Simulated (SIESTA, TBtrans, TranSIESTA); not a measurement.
# Sn chain with one bond drawn out by 0.3 Å: electron transport, first of a series

Aim: the trend of the conductance over a series that starts from Sn chain with one bond drawn out by 0.3 Å. The current runs along the third cell vector; the first and last atoms are layers of the leads.

Method: PBEsol, numerical atomic orbitals (SZP), PseudoDojo norm-conserving files converted to PSML; Green functions with half-infinite leads, in the first sound run; inputs show where later runs differ, in SIESTA 5.4.2, TranSIESTA 5.4.2 and TBtrans 5.4.2.

## (1) Set-up

The cell holds 10 atoms: 10 Sn. Cell: a = 9.000 Å, b = 9.000 Å, c = 27.800 Å, α = 90.0°, β = 90.0°, γ = 90.0°. Regions: left electrode layer, 3 atoms (3 Sn); scattering region, 4 atoms (4 Sn); right electrode layer, 3 atoms (3 Sn). Vacuum lies along a and b. The structure's axis is c.

Structure file:

```cif
data_structure
_symmetry_space_group_name_H-M 'P 1'
_symmetry_Int_Tables_number 1
_cell_length_a 9.0000
_cell_length_b 9.0000
_cell_length_c 27.8000
_cell_angle_alpha 90.000
_cell_angle_beta 90.000
_cell_angle_gamma 90.000
_cell_volume 2251.80
loop_
_atom_site_label
_atom_site_type_symbol
_atom_site_fract_x
_atom_site_fract_y
_atom_site_fract_z
_atom_site_occupancy
Sn1 Sn 0.50000 0.50000 0.04946 1
Sn2 Sn 0.50000 0.50000 0.14838 1
Sn3 Sn 0.50000 0.50000 0.24730 1
Sn4 Sn 0.50000 0.50000 0.34622 1
Sn5 Sn 0.50000 0.50000 0.44514 1
Sn6 Sn 0.50000 0.50000 0.55486 1
Sn7 Sn 0.50000 0.50000 0.65378 1
Sn8 Sn 0.50000 0.50000 0.75270 1
Sn9 Sn 0.50000 0.50000 0.85162 1
Sn10 Sn 0.50000 0.50000 0.95054 1
```

## (2) One principal layer of the lead

First the electrode alone: a periodic run of one principal layer, saved for the self-energies. Its Fermi level is the reference for all that follows.

Contents of ELEC.fdf:

```
SystemLabel ELEC
NumberOfAtoms 3
NumberOfSpecies 1
%block ChemicalSpeciesLabel
  1 50 Sn
%endblock ChemicalSpeciesLabel
LatticeConstant 1.0 Ang
%block LatticeVectors
  9.000000 0.000000 0.000000
  0.000000 9.000000 0.000000
  0.000000 0.000000 8.250000
%endblock LatticeVectors
AtomicCoordinatesFormat Ang
%block AtomicCoordinatesAndAtomicSpecies
  4.500000 4.500000 1.375000 1
  4.500000 4.500000 4.125000 1
  4.500000 4.500000 6.875000 1
%endblock AtomicCoordinatesAndAtomicSpecies
XC.Functional GGA
XC.Authors PBEsol
PAO.BasisSize SZP
PAO.EnergyShift 0.01 Ry
PAO.SplitNorm 0.15
Mesh.Cutoff 250 Ry
ElectronicTemperature 300 K
Spin non-polarized
MaxSCFIterations 200
SCF.MustConverge true
SCF.DM.Tolerance 0.0001
SCF.H.Tolerance 0.001 eV
SCF.Mixer.Method Pulay
SCF.Mixer.Weight 0.1
SCF.Mixer.History 10
WriteMullikenPop 1
%block kgrid.MonkhorstPack
  1 0 0 0.0
  0 1 0 0.0
  0 0 38 0.0
%endblock kgrid.MonkhorstPack
Diag.ParallelOverK true
TS.HS.Save true
TS.DE.Save true
```

Launch:

```sh
$ OMP_NUM_THREADS=1 mpirun -n 2 siesta ELEC.fdf > s0.lead.out
```

Log:

```text
[set-up: chosen lines alone; mixer, timer, moment and ruler lines and repeats of a warning are left out throughout]
                           *  WELCOME TO SIESTA  *
reinit: Reading from file ELEC.fdf
reinit: System Label: ELEC
Semicore shell(s) with 10 electrons included in the valence for Sn
%block PAO.Basis                 # Define Basis set
# WARNING: This information might be incomplete!
Sn                    4                    # Species label, number of l-shells
 n=5   0   1                         # n, l, Nzeta
   5.658
   1.000
 n=5   1   1                         # n, l, Nzeta
   7.385
   1.000
 n=4   2   1                         # n, l, Nzeta
   3.326
   1.000
 n=5   2   1                         # n, l, Nzeta
   7.385
   1.000
%endblock PAO.Basis
siesta: System type = chain
initatomlists: Number of atoms, orbitals, and projectors:      3    42    54
redata: Spin configuration                          = none
redata: Mesh Cutoff                                 =   250.0000 Ry
redata: Max. number of SCF Iter                     =      200
Total number of electrons:    42.000000
siesta: k-grid: Number of k-points = 20
Attempting to read DM from file... Failed...
InitMesh: MESH = 90 x 90 x 80 = 648000
InitMesh: Mesh cutoff (required, used) =   250.000   259.881 Ry
[...]
iscf     Eharris(eV)        E_KS(eV)     FreeEng(eV)     dDmax    Ef(eV) dHmax(eV)
   scf:    1    -6412.419340    -6409.869229    -6409.875908  0.432663 -3.626470  3.150872
   scf:    2    -6409.943612    -6409.906659    -6409.913128  0.006262 -3.710164  2.761712
   scf:    3    -6410.136336    -6410.034685    -6410.041355  0.057885 -4.331961  0.041805
   scf:    4    -6410.034720    -6410.034703    -6410.041367  0.000164 -4.329622  0.033077
   scf:    5    -6410.034844    -6410.034777    -6410.041425  0.001414 -4.318776  0.013853
   scf:    6    -6410.034785    -6410.034782    -6410.041427  0.000253 -4.322514  0.003341
   scf:    7    -6410.034768    -6410.034776    -6410.041423  0.000313 -4.318329  0.017997
   scf:    8    -6410.034789    -6410.034783    -6410.041427  0.000300 -4.322755  0.000711
mix: Pulay -- inversion failed, > SVD [rank/size] 3 / 7
   scf:    9    -6410.034782    -6410.034782    -6410.041427  0.000011 -4.322597  0.000023
SCF Convergence by DM+H criterion
max |DM_out - DM_in|         :     0.0000108292
max |H_out - H_in|      (eV) :     0.0000225221
SCF cycle converged after 9 iterations
[...]
siesta: E_KS(eV) =            -6410.0348
[...]
Max    0.000870    constrained
[...]
siesta: Final energy (eV):
siesta:  Band Struct. =    -861.945966
siesta:       Kinetic =    3828.140555
siesta:       Hartree =    4121.932256
siesta:         Edftu =       0.000000
siesta:       Eso     =       0.000000
siesta:    Ext. field =       0.000000
siesta:         Exch. =   -1667.109027
siesta:         Corr. =    -108.475651
siesta:     Bulk bias =       0.000000
siesta:   Exch.-corr. =   -1775.584678
siesta:  Ion-electron =  -11917.535423
siesta:       Ion-ion =    -666.987493
siesta:       Ekinion =       0.000000
siesta: D3 dispersion =       0.000000
siesta:         Total =   -6410.034782
siesta:         Fermi =      -4.322597
[...]
WARNING: BASIS_ENTHALPY and BASIS_HARRIS_ENTHALPY files are deprecated. They will be removed in future releases.
[...]
Mulliken Atomic Populations:
Atom #   charge [q] valence [e]  Species
     1    -0.000004   14.000004  Sn
     2     0.000007   13.999993  Sn
     3    -0.000004   14.000004  Sn
--------------------
 Total    -0.000000
[...]
Job completed
Job completed
```

Run time: 4.3 s. Hardware: 2 MPI ranks of Arm Neoverse V2, shared host; peak memory 0.41 GiB.

This step gave:

| Quantity | Value |
| --- | --- |
| free energy | -6410.0414 eV |
| Fermi energy | -4.323 eV |
| orbitals | 42 |
| largest coupling past the next principal layer | 0 eV |

SIESTA lists orbital radii in bohr. The longest on the lead's atoms, 7.38 bohr, is 3.91 Å, so two such orbitals overlap up to 7.82 Å; the nearest atoms of layers two apart are 11.00 Å apart. The projectors of the pseudopotentials let the Hamiltonian reach a little farther than the overlap.

The open system couples each principal layer to its neighbours alone. The stored Hamiltonian has no element past the next layer.

## (3) The junction at zero bias, case stretch 0.3 Å

This step: PBEsol, numerical atomic orbitals (SZP), PseudoDojo norm-conserving files converted to PSML; open system by non-equilibrium Green functions (TranSIESTA 5.4.2).

The scattering region is made self-consistent with the leads attached; the density comes from a contour in the complex plane, and the charge is free to flow in or out.

Contents of DEV.fdf:

```
SystemLabel DEV
NumberOfAtoms 10
NumberOfSpecies 1
%block ChemicalSpeciesLabel
  1 50 Sn
%endblock ChemicalSpeciesLabel
LatticeConstant 1.0 Ang
%block LatticeVectors
  9.000000 0.000000 0.000000
  0.000000 9.000000 0.000000
  0.000000 0.000000 27.800000
%endblock LatticeVectors
AtomicCoordinatesFormat Ang
%block AtomicCoordinatesAndAtomicSpecies
  4.500000 4.500000 1.375000 1
  4.500000 4.500000 4.125000 1
  4.500000 4.500000 6.875000 1
  4.500000 4.500000 9.625000 1
  4.500000 4.500000 12.375000 1
  4.500000 4.500000 15.425000 1
  4.500000 4.500000 18.175000 1
  4.500000 4.500000 20.925000 1
  4.500000 4.500000 23.675000 1
  4.500000 4.500000 26.425000 1
%endblock AtomicCoordinatesAndAtomicSpecies
XC.Functional GGA
XC.Authors PBEsol
PAO.BasisSize SZP
PAO.EnergyShift 0.01 Ry
PAO.SplitNorm 0.15
Mesh.Cutoff 250 Ry
ElectronicTemperature 300 K
Spin non-polarized
MaxSCFIterations 200
SCF.MustConverge true
SCF.DM.Tolerance 0.002
SCF.H.Tolerance 0.03 eV
TS.SCF.DM.Tolerance 0.0001
TS.SCF.H.Tolerance 2.205e-04 Ry
SCF.Mixer.Method Pulay
SCF.Mixer.Weight 0.1
SCF.Mixer.History 10
WriteMullikenPop 1
%block kgrid.MonkhorstPack
  1 0 0 0.0
  0 1 0 0.0
  0 0 6 0.0
%endblock kgrid.MonkhorstPack
%block TS.Elecs
  Left
  Right
%endblock TS.Elecs
%block TS.Elec.Left
  HS ELEC.TSHS
  DM-init bulk
  chemical-potential Left
  semi-inf-direction -A3
  electrode-position 1
  bulk true
  Eta 0.0001 eV
  Out-of-core true
  tbt.Out-of-core false
%endblock TS.Elec.Left
%block TS.Elec.Right
  HS ELEC.TSHS
  DM-init bulk
  chemical-potential Right
  semi-inf-direction +A3
  electrode-position end -1
  bulk true
  Eta 0.0001 eV
  Out-of-core true
  tbt.Out-of-core false
%endblock TS.Elec.Right
%block TS.ChemPots
  Left
  Right
%endblock TS.ChemPots
%block TS.ChemPot.Left
  mu V/2
  contour.eq
    begin
      C-Left
      T-Left
    end
%endblock TS.ChemPot.Left
%block TS.Contour.C-Left
  part circle
  from -50.0 eV + V/2 to -10 kT + V/2
  points 25
  method g-legendre
%endblock TS.Contour.C-Left
%block TS.Contour.T-Left
  part tail
  from prev to inf
  points 10
  method g-fermi
%endblock TS.Contour.T-Left
%block TS.ChemPot.Right
  mu -V/2
  contour.eq
    begin
      C-Right
      T-Right
    end
%endblock TS.ChemPot.Right
%block TS.Contour.C-Right
  part circle
  from -50.0 eV - V/2 to -10 kT - V/2
  points 25
  method g-legendre
%endblock TS.Contour.C-Right
%block TS.Contour.T-Right
  part tail
  from prev to inf
  points 10
  method g-fermi
%endblock TS.Contour.T-Right
TS.Elecs.Neglect.Principal true
TS.Contours.Eq.Pole 2.5 eV
%block TS.Contours.nEq
  neq
%endblock TS.Contours.nEq
%block TS.Contour.nEq.neq
  part line
  from -|V|/2 - 5 kT to |V|/2 + 5 kT
  delta 0.02 eV
  method mid-rule
%endblock TS.Contour.nEq.neq
SaveElectrostaticPotential true
DM.UseSaveDM true
SolutionMethod transiesta
TS.Voltage 0 eV
TS.SCF.dQ.Converge false
TS.Contours.nEq.Eta 0.005 eV
```

Launch:

```sh
$ OMP_NUM_THREADS=1 mpirun -n 2 siesta DEV.fdf > s0.scf0.out
```

Log:

```text
[set-up: chosen lines alone; mixer, timer, moment and ruler lines and repeats of a warning are left out throughout]
                           *  WELCOME TO SIESTA  *
reinit: Reading from file DEV.fdf
reinit: System Label: DEV
Semicore shell(s) with 10 electrons included in the valence for Sn
# WARNING: This information might be incomplete!
siesta: System type = chain
initatomlists: Number of atoms, orbitals, and projectors:     10   140   180
redata: Spin configuration                          = none
redata: Mesh Cutoff                                 =   250.0000 Ry
redata: Max. number of SCF Iter                     =      200
Total number of electrons:   140.000000
siesta: k-grid: Number of k-points = 4
ts: Voltage                                         =    0.0000 Volts
ts: Electronic temperature                          =  300.000000 K
ts: Solution method                                 =    BTD
ts:           >> Electrodes <<
ts: >> Left
ts:   Semi-infinite direction for electrode         = negative wrt. E3
ts:   Chemical shift                                =    0.000000 eV
ts:   Electronic temperature                        =  300.000000 K
ts:   Bulk H, S in electrode region                 =    T
ts: >> Right
ts:   Semi-infinite direction for electrode         = positive wrt. E3
ts:   Chemical shift                                =    0.000000 eV
ts:   Electronic temperature                        =  300.000000 K
ts:   Bulk H, S in electrode region                 =    T
ts:            >> Residual contour <<
ts:    Number of poles                              =   16
ts:          >> Equilibrium contour <<
 Left principal cell is perfect!
 Right principal cell is perfect!
Attempting to read DM, EDM from TSDE file... Failed...
Attempting to read DM from file... Failed...
transiesta: Initialization run using siesta
InitMesh: MESH = 90 x 90 x 270 = 2187000
InitMesh: Mesh cutoff (required, used) =   250.000   260.699 Ry
[...]
iscf     Eharris(eV)        E_KS(eV)     FreeEng(eV)     dDmax    Ef(eV) dHmax(eV)
   scf:    1   -21374.655432   -21365.893791   -21365.912394  0.477846 -3.605393  5.184358
   scf:    2   -21365.552245   -21366.034530   -21366.056128  0.070077 -3.737401  3.209218
   scf:    3   -21365.232449   -21366.079286   -21366.104381  0.049764 -3.717755  5.287005
   scf:    4   -21366.636370   -21366.393321   -21366.424159  0.043343 -4.023794  3.635611
   scf:    5   -21366.786680   -21366.709540   -21366.736014  0.029115 -4.319066  0.416743
   scf:    6   -21366.726075   -21366.720457   -21366.746316  0.008132 -4.390932  0.064860
   scf:    7   -21366.720477   -21366.720524   -21366.746529  0.001441 -4.392705  0.033691
   scf:    8   -21366.719210   -21366.719926   -21366.746728  0.001940 -4.387003  0.033221
   scf:    9   -21366.720461   -21366.720255   -21366.746777  0.001770 -4.392871  0.016780
SCF Convergence by DM+H criterion
max |DM_out - DM_in|         :     0.0017700390
max |H_out - H_in|      (eV) :     0.0167804156
SCF cycle converged after 9 iterations
[...]
*  WELCOME TO TRANSIESTA  *
[...]
transiesta: Initializing bulk DM in electrodes.
[...]
transiesta: Charge distribution, target =    140.00000
Total charge                  [Q]  :    139.99317
Device                        [D]  :     55.12506
Left                          [E1] :    41.13145
Left                 / device [C1] :     0.86833
Right                         [E2] :    41.13145
Right                / device [C2] :     0.86833
Other                         [O]  :      0.86855
Excess charge                [dQ]  : -6.83432E-03
ts-q:         D        E1        C1        E2        C2         dQ
ts-q:    54.982    41.131     0.867    41.131     0.867 -0.154E+00
[...]
iscf     Eharris(eV)        E_KS(eV)     FreeEng(eV)     dDmax    Ef(eV) dHmax(eV)
ts-scf:    1   -25400.361453   -25401.151439   -25401.151439  0.014429 -4.392871  1.007690
ts-q:    55.393    41.131     0.879    41.131     0.879  0.281E+00
ts-scf:    2   -25404.629807   -25403.133663   -25403.133663  0.043711 -4.392871  1.838608
ts-q:    55.119    41.131     0.871    41.131     0.871 -0.849E-02
ts-scf:    3   -25400.479310   -25401.876710   -25401.876710  0.028005 -4.392871  0.049210
ts-q:    55.113    41.131     0.871    41.131     0.871 -0.140E-01
ts-scf:    4   -25401.843972   -25401.860668   -25401.860668  0.000902 -4.392871  0.055845
ts-q:    55.119    41.131     0.872    41.131     0.872 -0.454E-02
ts-scf:    5   -25402.007757   -25401.933857   -25401.933857  0.001191 -4.392871  0.015432
ts-q:    55.110    41.131     0.871    41.131     0.871 -0.168E-01
ts-scf:    6   -25401.793919   -25401.864661   -25401.864661  0.001380 -4.392871  0.050113
ts-q:    55.145    41.131     0.872    41.131     0.872  0.206E-01
ts-scf:    7   -25402.214349   -25402.039701   -25402.039701  0.003064 -4.392871  0.172853
ts-q:    55.119    41.131     0.871    41.131     0.871 -0.710E-02
ts-scf:    8   -25401.777052   -25401.910174   -25401.910174  0.002228 -4.392871  0.006598
ts-q:    55.112    41.131     0.871    41.131     0.871 -0.144E-01
ts-scf:    9   -25401.840298   -25401.875672   -25401.875672  0.000597 -4.392871  0.037652
ts-q:    55.118    41.131     0.871    41.131     0.871 -0.827E-02
ts-scf:   10   -25401.934237   -25401.904679   -25401.904679  0.000510 -4.392871  0.001903
mix: Pulay -- inversion failed, > SVD [rank/size] 6 / 9
ts-q:    55.118    41.131     0.871    41.131     0.871 -0.808E-02
ts-scf:   11   -25401.905840   -25401.905251   -25401.905251  0.000030 -4.392871  0.000209
SCF Convergence by DM+H criterion
max |DM_out - DM_in|         :     0.0000300767
max |H_out - H_in|      (eV) :     0.0002092540
     Q(TS) - Q(dev)          :    -0.0080846910
SCF cycle converged after 11 iterations
[...]
siesta: E_KS(eV) =           -21366.7072
[...]
Max    0.897694    constrained
[...]
Max    0.897694    constrained
[...]
transiesta: Charge distribution, target =    140.00000
Total charge                  [Q]  :    139.99192
Device                        [D]  :     55.11829
Left                          [E1] :    41.13145
Left                 / device [C1] :     0.87109
Right                         [E2] :    41.13145
Right                / device [C2] :     0.87109
Other                         [O]  :      0.86855
Excess charge                [dQ]  : -8.08469E-03
[...]
siesta: Final energy (eV):
siesta:  Band Struct. =   -2880.951894
siesta:       Kinetic =   12759.609802
siesta:       Hartree =   13661.444743
siesta:         Edftu =       0.000000
siesta:       Eso     =       0.000000
siesta:    Ext. field =       0.000000
siesta:         Exch. =   -5556.415362
siesta:         Corr. =    -361.424362
siesta:     Bulk bias =       0.000000
siesta:   Exch.-corr. =   -5917.839724
siesta:  Ion-electron =  -39576.417704
siesta:       Ion-ion =   -2293.504298
siesta:       Ekinion =       0.000000
siesta: D3 dispersion =       0.000000
siesta:         Total =  -21366.707181
ts:         E-dN  =       0.000000
ts:     Band Stru =   -1157.645419
ts:       Kinetic =    5107.583630
ts:      Ion-elec =  -35959.589602
ts:         Total =  -25401.905251
siesta:         Fermi =      -4.392871
siesta: Atomic forces (eV/Ang):
siesta:      1    0.000000    0.000000    0.000429
siesta:      2    0.000000    0.000000   -0.004689
siesta:      3   -0.000000   -0.000000    0.028343
siesta:      4    0.000000   -0.000000    0.070618
siesta:      5   -0.000000   -0.000000    0.897694
siesta:      6   -0.000000   -0.000000   -0.897694
siesta:      7   -0.000000   -0.000000   -0.070618
siesta:      8    0.000000    0.000000   -0.028343
siesta:      9    0.000000   -0.000000    0.004689
siesta:     10   -0.000000    0.000000   -0.000429
siesta: ----------------------------------------
siesta:    Tot   -0.000000   -0.000000   -0.000000
[...]
WARNING: BASIS_ENTHALPY and BASIS_HARRIS_ENTHALPY files are deprecated. They will be removed in future releases.
[...]
Mulliken Atomic Populations:
Atom #   charge [q] valence [e]  Species
     1    -0.000004   14.000004  Sn
     2     0.000170   13.999830  Sn
     3    -0.001435   14.001435  Sn
     4    -0.010099   14.010099  Sn
     5     0.015410   13.984590  Sn
     6     0.015410   13.984590  Sn
     7    -0.010099   14.010099  Sn
     8    -0.001435   14.001435  Sn
     9     0.000170   13.999830  Sn
    10    -0.000004   14.000004  Sn
--------------------
 Total     0.008085
[...]
dhscf: Vacuum level (max, mean) =    0.041164    0.005917 eV
[...]
Job completed
Job completed
```

Wall time 25 s (2 MPI ranks); peak memory 0.64 GiB.

Numbers from this step:

```yaml
orbitals: 140
excess_charge_of_the_open_region: -0.00808 e
```

The open region is not held to a fixed charge; it ends 0.0081 electron under neutrality, which is small.

(Part 1 of 3 ends here.)

[Logs are printed without paths, hosts, clocks, repeated set-up lines and the standing remarks that a program may print on its own settings, such as how far it seeks lower states.]

[Hosts, paths, dates, database ids (printed as entryN), source tags and the programs' standing remarks are cut or masked in the printed files.]

[The hand estimate by Mott's formula is printed only where it lies within 25 % of the full integral.]
